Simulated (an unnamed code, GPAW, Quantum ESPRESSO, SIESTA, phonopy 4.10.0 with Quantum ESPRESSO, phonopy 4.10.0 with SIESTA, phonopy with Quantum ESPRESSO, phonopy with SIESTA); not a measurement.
**CsHPbBr2 (P4/mmm): frozen phonons in the unit cell**

Wanted: relaxed cell and Γ modes of CsHPbBr2 (P4/mmm), from more than one program.

Method: DFT LDA, scalar-relativistic, plane waves, JTH PAW pseudopotentials (first level), in Quantum ESPRESSO 7.5.

This is a report of a sequence of runs, with most program output left out.

The structure was built from a prototype and need not be the compound's stable phase.

## Step 1: The starting structure

Symmetry: P4/mmm, No. 123, tetragonal system. Conventional cell: a = 5.749 Å, b = 5.749 Å, c = 5.749 Å, α = 90.00°, β = 90.00°, γ = 90.00°. Nearest to Cs lie 8 Br at 4.07 Å and 4 H at 4.07 Å. Pb has 4 Br at 2.87 Å and 2 H at 2.87 Å nearest. Nearest to Br lie 2 Pb at 2.87 Å and 4 H at 4.07 Å and 4 Cs at 4.07 Å. H has 2 Pb at 2.87 Å nearest. Farther neighbours and most contacts between anions are not listed.

Structure file:

```cif
data_structure
_symmetry_space_group_name_H-M 'P4/mmm'
_symmetry_Int_Tables_number 123
_cell_length_a 5.7489
_cell_length_b 5.7489
_cell_length_c 5.7489
_cell_angle_alpha 90.000
_cell_angle_beta 90.000
_cell_angle_gamma 90.000
_cell_volume 190.00
loop_
_atom_site_label
_atom_site_type_symbol
_atom_site_symmetry_multiplicity
_atom_site_Wyckoff_symbol
_atom_site_fract_x
_atom_site_fract_y
_atom_site_fract_z
_atom_site_occupancy
Cs1 Cs 1 a 0.00000 0.00000 0.00000 1
Pb1 Pb 1 d 0.50000 0.50000 0.50000 1
Br1 Br 2 e 0.50000 0.00000 0.50000 1
H1 H 1 c 0.50000 0.50000 0.00000 1
```

## Step 2: A first look

A cheap run with smearing and empty bands tells whether the crystal has a gap, which sets the smearing width and the k meshes later on.

This step: DFT LDA, scalar-relativistic, plane waves, PAW; PAW set soft_1 (unnamed code).

Contents of input.yaml:

```yaml
crystal:
  lattice:
    - [5.74886667, 0.0, 0.0]
    - [0.0, 5.74886667, 0.0]
    - [0.0, 0.0, 5.74886667]
  atoms:
    - { symbol: Cs, position: [0.0, 0.0, 0.0] }
    - { symbol: Pb, position: [0.5, 0.5, 0.5] }
    - { symbol: Br, position: [0.5, 0.0, 0.5] }
    - { symbol: Br, position: [0.0, 0.5, 0.5] }
    - { symbol: H, position: [0.5, 0.5, 0.0] }
kpoints:
  mp_grid: { grid: [4, 4, 4] }
hamiltonian:
  xc: lda
  pseudopotentials: { kind: paw, paw: { folder: soft_1 }, xc_functional: pbe }
scf:
  occupations: { method: gaussian, width: 0.1 }
output:
  forces: true
  stress: true
  eigenvalues: true
```

The run is started by

```
dft run input.yaml --threads 4 --pin off --max-ram 9216MiB --backend cpu --events-out ev --progress --plain --runs-dir out
```

The job ended after 1.7 s (4 threads of Arm Neoverse V1, shared host; peak memory 0.49 GiB; 6 s of CPU time).

Worked out from the results:

| Quantity | Value |
| --- | --- |
| pressure | -1.503 GPa |
| volume per atom | 38.00 Å³ |
| gap on the k-mesh | 0.6884 eV |

A gap of 0.69 eV opens on this mesh, so the crystal is taken as an insulator; the start stands at -1.5 GPa.

## Step 3: The level's own cell, Quantum ESPRESSO LDA

A level has its own equilibrium cell, which is sought here; levels that aren't relaxed below take the first one's cell. Plane waves with JTH PAW potentials: the basis doesn't move with the atoms and converges with the cutoff.

This step: DFT LDA, scalar-relativistic, plane waves, JTH PAW pseudopotentials (Quantum ESPRESSO 7.5).

Contents of relax.py:

```python
import os
import numpy as np
from ase.io import read, write
from ase.calculators.espresso import Espresso, EspressoProfile
from ase.constraints import FixSymmetry
from ase.optimize import BFGS
from ase.filters import FrechetCellFilter

def calculator(label):
    return Espresso(profile=EspressoProfile(command='mpirun -n 4 pw.x -nk 4', pseudo_dir=os.path.abspath('pseudo')), directory=label,
                    pseudopotentials={'Cs': 'Cs.upf', 'Pb': 'Pb.upf', 'Br': 'Br.upf', 'H': 'H.upf'}, kpts=(4, 4, 4),
                    input_data=dict(ecutwfc=54.0, ecutrho=270.0, occupations='smearing', smearing='gaussian', degauss=0.002, conv_thr=1e-10,
                                    mixing_beta=0.7, electron_maxstep=200, tprnfor=True, tstress=True, disk_io='none'))

atoms = read('POSCAR')
atoms.set_constraint(FixSymmetry(atoms, symprec=1e-3))
atoms.calc = calculator('relax')
opt = BFGS(FrechetCellFilter(atoms), trajectory='relax.traj')
if not opt.run(fmax=0.002, steps=80):
    raise RuntimeError('relaxation not converged')
print('cell', atoms.cell.cellpar().round(4), 'volume per atom', round(atoms.get_volume() / len(atoms), 4))
```

Contents of POSCAR:

```
Cs Pb Br H 
 1.0000000000000000
     5.7488666700000000    0.0000000000000000    0.0000000000000000
     0.0000000000000000    5.7488666700000000    0.0000000000000000
     0.0000000000000000    0.0000000000000000    5.7488666700000000
 Cs  Pb  Br  H  
   1   1   2   1
Direct
  0.0000000000000000  0.0000000000000000  0.0000000000000000
  0.5000000000000000  0.5000000000000000  0.5000000000000000
  0.5000000000000000  0.0000000000000000  0.5000000000000000
  0.0000000000000000  0.5000000000000000  0.5000000000000000
  0.5000000000000000  0.5000000000000000  0.0000000000000000
```

The run is started by

```
python relax.py
```

Step by step:

| step | energy less that of the first step (eV) | volume (Å³) |
| --- | --- | --- |
| 1 | 0.0000 | 190.00 |
| 2 | -0.0207 | 189.38 |
| 3 | -0.2519 | 182.43 |
| 4 | -0.4646 | 175.75 |
| 5 | -0.6499 | 169.35 |
| 6 | -0.7978 | 163.21 |
| 7 | -0.8969 | 157.36 |
| 8 | -0.9400 | 151.82 |
| 9 | -0.9434 | 149.88 |
| 10 | -0.9439 | 149.11 |
| 11 | -0.9457 | 149.45 |
| 12 | -0.9555 | 152.34 |
| 13 | -0.9556 | 152.50 |

| cell as run | before | after | change |
| --- | --- | --- | --- |
| a (Å) | 5.749 | 5.876 | +2.2 % |
| b (Å) | 5.749 | 5.876 | +2.2 % |
| c (Å) | 5.749 | 4.417 | -23.2 % |
| volume (Å³/atom) | 38.00 | 30.50 | -19.7 % |

Final coordinates:

```
Cs Pb Br H
1.0
     5.87560    0.00000    0.00000
     0.00000    5.87560    0.00000
     0.00000    0.00000    4.41733
Cs Pb Br H
1 1 2 1
Direct
  0.00000 0.00000 0.00000
  0.50000 0.50000 0.50000
  0.50000 0.00000 0.50000
  0.00000 0.50000 0.50000
  0.50000 0.50000 0.00000
```

Numbers from this step:

* volume per atom: 30.50 Å³

The cutoff is raised for this step, since the stress converges more slowly than the forces and a low one would shrink the cell.

## Step 4: Displaced cells, Quantum ESPRESSO LDA (own cell)

At the zone centre all cells move alike, so single atoms of the unit cell are moved, by 0.02 Å along the few directions that symmetry leaves unlike.

Contents of forces.py:

```python
import os
import numpy as np
from ase.io import read, write
from ase.calculators.espresso import Espresso, EspressoProfile
from glob import glob

def calculator(label):
    return Espresso(profile=EspressoProfile(command='mpirun -n 4 pw.x -nk 4', pseudo_dir=os.path.abspath('pseudo')), directory=label,
                    pseudopotentials={'Cs': 'Cs.upf', 'Pb': 'Pb.upf', 'Br': 'Br.upf', 'H': 'H.upf'}, kpts=(4, 4, 4),
                    input_data=dict(ecutwfc=40.0, ecutrho=200.0, occupations='smearing', smearing='gaussian', degauss=0.002, conv_thr=1e-10,
                                    mixing_beta=0.7, electron_maxstep=200, tprnfor=True, tstress=False, disk_io='none'))

forces = []
for name in sorted(glob('POSCAR-*')):
    atoms = read(name, format='vasp')
    atoms.calc = calculator(name.replace('POSCAR', 'disp'))
    forces.append(atoms.get_forces())
    print(name, 'energy', round(atoms.get_potential_energy(), 6), 'eV  largest force', round(float(abs(forces[-1]).max()), 5), 'eV/A', flush=True)
np.save('forces.npy', np.array(forces))
```

Contents of POSCAR:

```
Cs Pb Br H 
 1.0000000000000000
     5.8755955000000011    0.0000000000000000    0.0000000000000000
     0.0000000000000000    5.8755955000000011    0.0000000000000000
     0.0000000000000000    0.0000000000000000    4.4173324999999997
 Cs  Pb  Br  H  
   1   1   2   1
Direct
  0.0000000000000000  0.0000000000000000  0.0000000000000000
  0.5000000000000000  0.5000000000000000  0.5000000000000000
  0.5000000000000000  0.0000000000000000  0.5000000000000000
  0.0000000000000000  0.5000000000000000  0.5000000000000000
  0.5000000000000000  0.5000000000000000  0.0000000000000000
```

Contents of displace.py:

```python
import phonopy
from phonopy.interface.calculator import read_crystal_structure, write_supercells_with_displacements

cell, info = read_crystal_structure('POSCAR', interface_mode='vasp')
ph = phonopy.Phonopy(cell, supercell_matrix=[1, 1, 1], primitive_matrix='P')
ph.generate_displacements(distance=0.02)
write_supercells_with_displacements('vasp', ph.supercell, ph.supercells_with_displacements)
ph.save('phonopy_disp.yaml')
print(len(ph.supercells_with_displacements), 'displaced supercells of', len(ph.supercell), 'atoms')
```

The run is started by

```
python displace.py
python forces.py
```

The largest force components lie between 0.014 and 0.061 eV/Å. The forces are taken at 40 Ry, well under the cutoff of the relaxation, so they carry a larger basis error.

## Step 5: Force constants by phonopy, Quantum ESPRESSO LDA (own cell)

Forces over shifts give the constants, symmetry fills in the rest, and the drift of the forces is removed so that the acoustic modes vanish at Γ.

Contents of phonons.py:

```python
import numpy as np
import phonopy

ph = phonopy.load('phonopy_disp.yaml', produce_fc=False, is_nac=False)
f = np.load('forces.npy')
ph.forces = f - f.mean(axis=1, keepdims=True)
ph.produce_force_constants()
ph.symmetrize_force_constants()
ph.run_qpoints([[0, 0, 0]])
print('THz', np.round(ph.qpoints.frequencies[0], 3))
ph.set_irreps([0, 0, 0], degeneracy_tolerance=0.05)
ph.show_irreps()
```

The run is started by

```
python phonons.py
```

Numbers from this step:

```
highest optical zone-centre mode (no LO-TO term) : 111.7 cm⁻¹
lowest optical zone-centre mode                  : -1020 cm⁻¹
```

No LO-TO term; unit eigenvectors of the mass-weighted matrix. The modes at Γ (shares of kinetic energy by element, %) (negative means imaginary):

| mode | frequency (cm⁻¹) | Cs % | Pb % | Br % | H % |
| --- | --- | --- | --- | --- | --- |
| 1 | -1020.1 | 0 | 0 | 0 | 100 |
| 2 | -1020.1 | 0 | 0 | 0 | 100 |
| 3 | -993.6 | 0 | 1 | 0 | 99 |
| 4 | 0.0 | 27 | 41 | 32 | 0 |
| 5 | 0.0 | 27 | 41 | 32 | 0 |
| 6 | 0.0 | 27 | 41 | 32 | 0 |
| 7 | 29.8 | 39 | 31 | 30 | 0 |
| 8 | 29.8 | 39 | 31 | 30 | 0 |
| 9 | 38.7 | 29 | 57 | 14 | 0 |
| 10 | 48.6 | 0 | 0 | 100 | 0 |
| 11 | 65.4 | 44 | 1 | 54 | 0 |
| 12 | 67.8 | 34 | 0 | 66 | 0 |
| 13 | 67.8 | 34 | 0 | 66 | 0 |
| 14 | 111.7 | 0 | 27 | 72 | 0 |
| 15 | 111.7 | 0 | 27 | 72 | 0 |

Displacements in mode 2 (-1020.1 cm⁻¹), the largest set to 1:
```
Cs1 0.00 0.00 0.00
Pb2 0.00 0.00 0.00
Br3 0.00 0.00 0.00
Br4 0.00 0.00 0.00
H5  1.00 0.00 0.00
```

Displacements in mode 14 (111.7 cm⁻¹), the largest set to 1:
```
Cs1  0.02  0.00  0.00
Pb2 -0.38  0.00  0.00
Br3 -0.04  0.00  0.00
Br4  1.00  0.00  0.00
H5   0.21  0.00  0.00
```

The lowest optical mode at Γ is imaginary, 1020i cm⁻¹.

## Step 6: Forces on displaced atoms, GPAW LDA dzp

Atomic orbitals (dzp) on a grid make a smaller and less complete basis than plane waves.

This step: DFT LDA, scalar-relativistic, numerical atomic orbitals (dzp), GPAW PAW setups (GPAW 26.7.0).

Contents of forces.py:

```python
import os
import numpy as np
from ase.io import read, write
from gpaw import GPAW, FermiDirac
from glob import glob
from ase.parallel import parprint, world

def calculator(label):
    return GPAW(mode='lcao', basis='dzp', h=0.14, xc='LDA', kpts={'size': (4, 4, 6), 'gamma': True},
                occupations=FermiDirac(0.01), convergence={'density': 1e-7}, maxiter=200, txt=label + '.txt')

forces = []
for name in sorted(glob('POSCAR-*')):
    atoms = read(name, format='vasp')
    atoms.calc = calculator(name.replace('POSCAR', 'disp'))
    forces.append(atoms.get_forces())
    parprint(name, 'energy', round(atoms.get_potential_energy(), 6), 'eV  largest force', round(float(abs(forces[-1]).max()), 5), 'eV/A', flush=True)
if world.rank == 0:
    np.save('forces.npy', np.array(forces))
```

POSCAR is that of step 4.

displace.py is that of step 4.

The run is started by

```
python displace.py
mpirun -n 4 gpaw python forces.py
```

The run was cut off at its time limit.

The time allotted to this level ran out, so this level gives no phonons.

## Step 7: Forces on displaced atoms, SIESTA LDA DZP

Strictly confined atomic orbitals (DZP) keep the basis small; forces then carry an error of the basis and a ripple from the real-space grid.

This step: DFT LDA, numerical atomic orbitals (DZP), PseudoDojo norm-conserving pseudopotentials converted to PSML (SIESTA 5.4.2).

Contents of forces.py:

```python
import os
import numpy as np
from ase.io import read, write
from ase.units import Rydberg
from ase.calculators.siesta import Siesta
from ase.calculators.siesta.parameters import Species
from glob import glob

def calculator(label):
    return Siesta(label='siesta', directory=label, command='mpirun -n 4 siesta < PREFIX.fdf > PREFIX.out', xc='PW92', basis_set='DZP',
                  energy_shift=0.01 * Rydberg, mesh_cutoff=800 * Rydberg, spin='non-polarized', pseudo_path=os.path.abspath('pseudo'), symlink_pseudos=True,
                  species=[Species(symbol=e, basis_set='DZP', pseudopotential=e + '.psml') for e in ['Cs', 'Pb', 'Br', 'H']],
                  fdf_arguments={'kgrid.MonkhorstPack': ['4 0 0 0.0', '0 4 0 0.0', '0 0 6 0.0'], 'SCF.DM.Tolerance': 1e-6, 'MaxSCFIterations': 200, 'SCF.MustConverge': True,
                                 'ElectronicTemperature': '0.01 eV', 'SCF.Mixer.Weight': 0.2, 'SCF.Mixer.History': 8, 'Diag.ParallelOverK': True,
                                 'Grid.CellSampling': ['0.5 0.5 0.0', '0.5 0.0 0.5', '0.0 0.5 0.5']})

forces = []
for name in sorted(glob('POSCAR-*')):
    atoms = read(name, format='vasp')
    atoms.calc = calculator(name.replace('POSCAR', 'disp'))
    forces.append(atoms.get_forces())
    print(name, 'energy', round(atoms.get_potential_energy(), 6), 'eV  largest force', round(float(abs(forces[-1]).max()), 5), 'eV/A', flush=True)
np.save('forces.npy', np.array(forces))
```

POSCAR is that of step 6.

displace.py is that of step 6.

The run is started by

```
python displace.py
python forces.py
```

Worked out from the results:

* net force left over, by displaced cell: 0, 6.00e-5, 6.00e-5, 4.00e-5 eV/Å

The largest force components lie between 0.016 and 0.056 eV/Å.

## Step 8: Force constants by phonopy, SIESTA LDA DZP

phonons.py is that of step 5.

The run is started by

```
python phonons.py
```

Worked out from the results:

| Property | Result |
| --- | --- |
| highest optical zone-centre mode (no LO-TO term) | 126.7 cm⁻¹ |
| lowest optical zone-centre mode | -732.4 cm⁻¹ |

No LO-TO term; unit eigenvectors of the mass-weighted matrix. The modes at Γ (shares of kinetic energy by element, %) (negative means imaginary):

| mode | frequency (cm⁻¹) | Cs % | Pb % | Br % | H % |
| --- | --- | --- | --- | --- | --- |
| 1 | -732.4 | 0 | 1 | 0 | 99 |
| 2 | -600.7 | 0 | 0 | 0 | 100 |
| 3 | -600.7 | 0 | 0 | 0 | 100 |
| 4 | 0.0 | 27 | 41 | 32 | 0 |
| 5 | 0.0 | 27 | 41 | 32 | 0 |
| 6 | 0.0 | 27 | 41 | 32 | 0 |
| 7 | 23.7 | 43 | 31 | 26 | 0 |
| 8 | 23.7 | 43 | 31 | 26 | 0 |
| 9 | 33.1 | 23 | 58 | 18 | 0 |
| 10 | 49.4 | 0 | 0 | 100 | 0 |
| 11 | 70.4 | 50 | 0 | 50 | 0 |
| 12 | 76.0 | 31 | 1 | 69 | 0 |
| 13 | 76.0 | 31 | 1 | 69 | 0 |
| 14 | 126.7 | 0 | 27 | 73 | 0 |
| 15 | 126.7 | 0 | 27 | 73 | 0 |

Displacements in mode 1 (-732.4 cm⁻¹), the largest set to 1:
```
Cs1  0.00  0.00  0.00
Pb2  0.00  0.00 -0.01
Br3  0.00  0.00  0.00
Br4  0.00  0.00  0.00
H5   0.00  0.00  1.00
```

Displacements in mode 13 (76.0 cm⁻¹), the largest set to 1:
```
Cs1 -0.52  0.00  0.00
Pb2 -0.05  0.00  0.00
Br3  1.00  0.00  0.00
Br4  0.00  0.00  0.00
H5  -0.01  0.00  0.00
```

The highest optical mode goes from 112 cm⁻¹ in the first level to 127 cm⁻¹ in the same cell.

## Step 9: Side by side: Quantum ESPRESSO LDA JTH PAW 40 (own cell) and SIESTA LDA DZP

Modes are matched by rank at each shared wavevector, so modes of unlike symmetry can be paired where their order differs.

Worked out from the results:

| Property | Result |
| --- | --- |
| root-mean-square difference | 185.7 cm⁻¹ |
| largest difference | 419.4 cm⁻¹ |

Mode numbers are those of the first run; the acoustic modes at Γ are left out. Frequencies side by side, by row:

| q (reciprocal lattice) | mode | Quantum ESPRESSO LDA JTH PAW 40 (own cell) (cm⁻¹) | SIESTA LDA DZP (cm⁻¹) |
| --- | --- | --- | --- |
| 0 0 0 | 1 | -1020 | -732.4 |
| 0 0 0 | 2 | -1020 | -600.7 |
| 0 0 0 | 3 | -993.6 | -600.7 |
| 0 0 0 | 7 | 29.83 | 23.66 |
| 0 0 0 | 8 | 29.83 | 23.66 |
| 0 0 0 | 9 | 38.74 | 33.14 |
| 0 0 0 | 10 | 48.65 | 49.44 |
| 0 0 0 | 11 | 65.37 | 70.4 |
| 0 0 0 | 12 | 67.76 | 76.04 |
| 0 0 0 | 13 | 67.76 | 76.04 |
| 0 0 0 | 14 | 111.7 | 126.7 |
| 0 0 0 | 15 | 111.7 | 126.7 |

The largest difference on the solved modes is 419.4 cm⁻¹, 41 % of the first level's largest frequency in size, between 1020i and 601i cm⁻¹ as paired by rank.

## Step 10: The ladder

Results are set side by side.

Optical modes at the zone centre, no LO-TO term. Levels:

| level | volume (Å³/atom) | highest (cm⁻¹) | median (cm⁻¹) | lowest optical (cm⁻¹) | imaginary modes |
| --- | --- | --- | --- | --- | --- |
| Quantum ESPRESSO LDA JTH PAW 40 (own cell) | 30.5 | 111.7 | 43.7 | -1020 | 3 |
| SIESTA LDA DZP | 30.5 | 126.7 | 41.3 | -732.4 | 3 |

The highest mode spans 111.7 to 126.7 cm⁻¹ over the rows.

## Step 11: Summary of results

```
space group after relaxation                                                : P4/mmm
highest and lowest optical mode, Quantum ESPRESSO LDA JTH PAW 40 (own cell) : 112 and -1020 cm⁻¹
highest and lowest optical mode, SIESTA LDA DZP                             : 127 and -732 cm⁻¹
highest optical zone-centre mode (no LO-TO term) (first level)              : 111.7 cm⁻¹
```

In words: With Quantum ESPRESSO LDA the optical modes of CsHPbBr2 at the zone centre run from 1020i to 112 cm⁻¹, so the structure is a saddle point at this level. Without the LO-TO term the highest polar mode is the transverse one. In the first level's cell, SIESTA LDA DZP misses Quantum ESPRESSO LDA JTH PAW 40 by 18 % of its largest frequency in size (root mean square). Imaginary modes count as negative numbers here; near zero a small change of the force constants moves a frequency far, so these shares overstate differences in soft modes and another measure could rank the levels otherwise. Where modes are paired by rank, a crossing of modes can hide larger changes than these shares show. No phonons were obtained from GPAW LDA dzp. Every level has imaginary modes at the zone centre, so this structure is a saddle point. No LO-TO term was added to the displaced-cell results, so polar modes near Γ lack their splitting. These are harmonic frequencies at zero temperature: anharmonic shifts and linewidths and thermal expansion are left out. Spin-orbit coupling is left out, which can matter for the heavy elements here. The unnamed code's run uses PAW files made for PBE under another functional. The structure is a hypothetical one, built on a prototype.

[Host names and launcher messages were left out of these logs when they were recorded.]

[Logs are printed without paths, hosts, clocks, repeated set-up lines and the standing remarks that a program may print on its own settings, such as how far it seeks lower states.]

[Hosts, paths, dates, database ids (printed as entryN), source tags and the programs' standing remarks are cut or masked in the printed files.]
